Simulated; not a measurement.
**Screened interactions in ZrS2 (1H sheet)**

The cell holds 3 atoms: 1 Zr and 2 S. Its edges and angles: a = 3.575 Å, b = 3.575 Å, c = 30.263 Å, α = 90.0°, β = 90.0°, γ = 120.0°. Vacuum lies along c.

- method: DFT, PBE, plane waves, PAW (and 1 further level or step)
- program: unnamed code
- settings of one run: cutoff 420 eV, 12×12×1 k-mesh, smearing width 0.08 eV, default PAW, coordination {"Zr": "prismatic"}, magnetic state non-magnetic by constraint
- cost: 3 runs, 12 min in all on 4 threads of Arm Neoverse V1, shared host (the runs of this entry)
- notes: The program’s warnings: xc potential rough in thin density. The structure was relaxed with PBE. Limits: no spin-orbit coupling.
- Zr d: U 2.56 eV, U′ 2.15 eV, J 0.20 eV, bare V 8.9 eV
- Zr d + anion p: U 6.69 eV, U′ 6.04 eV, J 0.33 eV, bare V 11.5 eV
- method: constrained RPA on non-magnetic PBE, 6×6×1 mesh, static; search for lower states off

For Zr d, screening cuts the on-site interaction from 8.91 eV to 2.56 eV. U − 2J differs from U′ by +0.01 eV, so the Kanamori relation holds well.

[Runs of the session that timed out or met a known fault of the program may be left out.]

[Hosts, paths, dates, database ids (printed as entryN), source tags and the programs' standing remarks are cut or masked in the printed files.]
